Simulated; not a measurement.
# F-CC-F chair bilayer (AB) in a perpendicular field, part 4 of 4

Aim: how the F-CC-F chair bilayer (AB) screens a field along its normal, and what the field does to its bands. A positive field points along +c.

Plane-wave DFT, PBE-D3(BJ), built-in PAW (set soft_1); PAW set soft_1 (the session's first sound run).

So far. Step 18 (Response at this level): The induced dipole is that of a conductor 6.81 Å thick. Step 19 (Same geometry, cutoff 420 eV, functional HSE06): The dipole is 0.0218 e·Å.

### 20. Same geometry, cutoff 420 eV, functional HSE06 (run 2)

Level of this step: plane-wave DFT, HSE06, built-in PAW (set soft_1); PAW set soft_1.

The same run in the opposite field.

File input.yaml:

```yaml
crystal:
  lattice:
    - [2.5977039664, 0.0, 0.0]
    - [-1.2988519832, 2.2496776264, 0.0]
    - [0.0, 0.0, 27.1745846141]
  atoms:
    - { symbol: F, position: [0.6666666667, 0.3333333333, 0.331191815] }
    - { symbol: C, position: [0.6666666667, 0.3333333333, 0.3816914774] }
    - { symbol: C, position: [0.3333333333, 0.6666666667, 0.3997923801] }
    - { symbol: F, position: [0.3333333333, 0.6666666667, 0.4502808571] }
    - { symbol: F, position: [0.0, 0.0, 0.5497191429] }
    - { symbol: C, position: [0.0, 0.0, 0.6002076199] }
    - { symbol: C, position: [0.6666666667, 0.3333333333, 0.6183085226] }
    - { symbol: F, position: [0.6666666667, 0.3333333333, 0.668808185] }
kpoints:
  mp_grid: { grid: [12, 12, 1] }
hamiltonian:
  xc: hse06
  pseudopotentials: { kind: paw, paw: { folder: soft_1 } }
scf:
  occupations: { method: fermi_dirac, width: 0.02585 }
  convergence: { dr2_threshold: 1.0e-09 }
efield:
  axis: 3
  dipole_correction: true
  ramp_position: 0.9363
  ramp_width: 0.1273
  amplitude: -0.1
output:
  write_potential: true
  write_density: true
  volumetric_format: npy
```

Started as:

```
dft run input.yaml --threads 4 --pin off --max-ram 6144MiB --backend cpu --events-out ev --progress --plain --runs-dir out
```

Numbers of over 12 decimals in the logs are rounded to 6 here.

Output:

```text
[...]
Crystal: 8 atoms, lattice volume = 158.808 Å³
Basis set: ecut = 420 eV, 3181 PW (Γ)
Bands: 30, of which v1, the nominal top of the filled ones, is band 22 counted from 1 (21 counted from 0)
Symmetry: 6 space group operations
k-points: 19 of 144 (time reversal used)
[...]
--- Band table (eV; the first three rows and the last of 19) ---
  k-point 0: bands = [... 18 lower, -3.6569, -3.6569, -3.3993, -3.3993, 1.2493, 1.6396, 4.7617, 5.5100, ... 1 higher]
  k-point 1: bands = [... 18 lower, -4.2008, -3.9432, -3.8573, -3.5996, 1.6373, 2.0298, 4.9637, 5.6113, ... 1 higher]
  k-point 2: bands = [... 18 lower, -5.3591, -5.1012, -4.3064, -4.0485, 2.3754, 2.7359, 5.4992, 5.8424, ... 1 higher]
  k-point 18: bands = [... 18 lower, -7.6996, -7.6650, -7.2187, -6.9625, 7.5313, 7.5594, 7.7856, 7.8194, ... 1 higher]
[...]
[key lines of the parts left out:]
Free energy (F): -4231.932712 eV
Fermi energy:    -1.066011 eV
Dipole field:    D = -0.024803 V/Å  (p = -0.021768 e·Å, saw-weighted, corrected)
```

Run time: 56 s. Hardware: 4 threads of Arm Neoverse V2, shared host; peak memory 3.8 GiB; 3.5 min of CPU time.

The dipole is -0.0218 e·Å.

### 21. Side by side

Times are for 4 threads of Arm Neoverse V2, shared host. Results by setting:

```csv
no.,functional,field,dipole along the normal (e·Å),time,memory (GiB)
1,lda,0.1 V/Å,0.02233,3.6 s,0.40
2,lda,-0.1 V/Å,-0.02233,5.1 s,0.40
3,pbe,0.1 V/Å,0.02227,3.9 s,0.40
4,pbe,-0.1 V/Å,-0.02227,3.3 s,0.41
5,r2scan,0.1 V/Å,0.02200,7.2 s,0.71
6,r2scan,-0.1 V/Å,-0.02200,8.6 s,0.71
7,hse06,0.1 V/Å,0.02177,57 s,3.8
8,hse06,-0.1 V/Å,-0.02177,56 s,3.8
```

### 22. Response at this level

This step: plane-wave DFT, HSE06, built-in PAW (set soft_1); response to a field along the normal, atoms held; PAW set soft_1.

The induced dipole is that of a conductor 6.74 Å thick.

### 23. The same run with other settings

This step: plane-wave DFT, PBE-D3(BJ), built-in PAW (set soft_1).

An input spoilt on purpose, to show how the run answers: it repeats the earlier run at 0.1 V/Å with efield.axis from 3 to 2, and scf.max_iter set to 100.

input.yaml, the sections that differ from step 20:

```yaml
kpoints:
  mp_grid: { grid: [24, 24, 1] }
  band_path:
    path: [[0, 0, 0], [0.5, 0, 0], [0.33333333, 0.33333333, 0], [0, 0, 0]]
    npoints: 16
hamiltonian:
  xc: pbe
  dispersion: d3bj
  pseudopotentials: { kind: paw, paw: { folder: soft_1 } }
scf:
  occupations: { method: fermi_dirac, width: 0.02585 }
  convergence: { dr2_threshold: 1.0e-10 }
  max_iter: 100
efield:
  axis: 2
  dipole_correction: true
  ramp_position: 0.9363
  ramp_width: 0.1273
  amplitude: 0.1
# crystal, output: as in step 20
```

Output:

```text
Engine: dft, aarch64-unknown-linux-gnu
Pseudopotentials: kind: paw
Pseudopotential: F, paw, valence charge 7, recommended cutoff 420 eV (normal), soft_1/F.paw
Pseudopotential: C, paw, valence charge 4, recommended cutoff 420 eV (normal), soft_1/C.paw
Functional definition: PBE
  parameter kappa = 0.804
  parameter beta = 0.066725
  exchange = pbe_x(kappa = kappa, mu = beta*pi^2/3)
  correlation = pbe_c(beta = beta)
Crystal: 8 atoms, lattice volume = 158.808 Å³
Basis set: ecut = 420 eV, 3181 PW (Γ)
Bands: 30, of which v1, the nominal top of the filled ones, is band 22 counted from 1 (21 counted from 0)
Symmetry: 2 space group operations
k-points: 157 of 576 (time reversal used)
Non-local potential: F, projectors of the file, l = 0: 2, l = 1: 2, l = 2: 1
Non-local potential: C, projectors of the file, l = 0: 2, l = 1: 2, l = 2: 1
PAW form: soft (Blöchl's): semilocal exchange-correlation on the pseudo side does not see the compensation charge
PAW one-centre angular grid: F, 110 points (default); XC on 64 Gauss nodes
PAW one-centre angular grid: C, 110 points (default); XC on 64 Gauss nodes
Initial density: superposition of atomic densities (neutral atoms: chi_scale 0, normalization atom, screened)
Initial wavefunctions: pseudopotential atomic-orbital guess
Functional: x = pbe(κ = 0.804, μ = 0.219515), c = pbe(β = 0.066725)
Error: efield: ion 4 (F) at fractional coordinate 0.0000 along the field axis lies inside the sawtooth ramp with 2 of the planes that the density is read on at each end, [0.8252, 0.1747] — the ramp must sit in vacuum (an ion there feels the fictitious reversed slope); set or move the ramp (efield.ramp_position / ramp_width) or move the geometry
```

Run time: 1.2 s. Hardware: 4 threads; peak memory 0.44 GiB.

The input was rejected at the start.

The program's message: “Error: efield: ion 4 (F) at fractional coordinate 0.0000 along the field axis lies inside the sawtooth ramp with 2 of the planes that the density is read on at each end, [0.8252, 0.1747] — the ramp mu …”

The fault put into the input: the field along an axis without vacuum.

### 24. Results

```
gap without field                          : 3.08 eV
ionisation energy, upper face              : 7.70 eV
electron affinity, upper face              : 4.62 eV
equivalent conductor thickness, atoms held : 6.90 Å
equivalent conductor thickness, LDA        : 6.91 Å
equivalent conductor thickness, PBE        : 6.90 Å
equivalent conductor thickness, r2SCAN     : 6.81 Å
equivalent conductor thickness, HSE06      : 6.74 Å
```

What this shows: The induced dipole equals that of a perfect conductor 6.90 Å thick, while the outer atoms lie 9.17 Å apart; an out-of-plane ε follows only once a thickness t is chosen, by 1 − 1/ε = 6.90 Å / t. The gap goes from 3.08 eV to 2.32 eV at 0.35 V/Å. In a field the lowest empty level of a wide-gap layer can be a state in the vacuum, whose place depends on the cell. Across the functionals the thickness runs from 6.74 to 6.91 Å; those runs use a coarser k-mesh, so they are to be compared with each other. With the field reversed the gap is 2.69 eV at -0.2 V/Å. Semilocal functionals give gaps that are too small, and excitons are not included.

[Logs are printed without paths, hosts, clocks, repeated set-up lines and the standing remarks that a program may print on its own settings, such as how far it seeks lower states.]

[Hosts, paths, dates, database ids (printed as entryN), source tags and the programs' standing remarks are cut or masked in the printed files.]

[Maps of the electrostatic potential energy from the program leave out the sawtooth potential of an applied field or a dipole correction, so their vacuum need not be flat; planar profiles and work functions include it.]
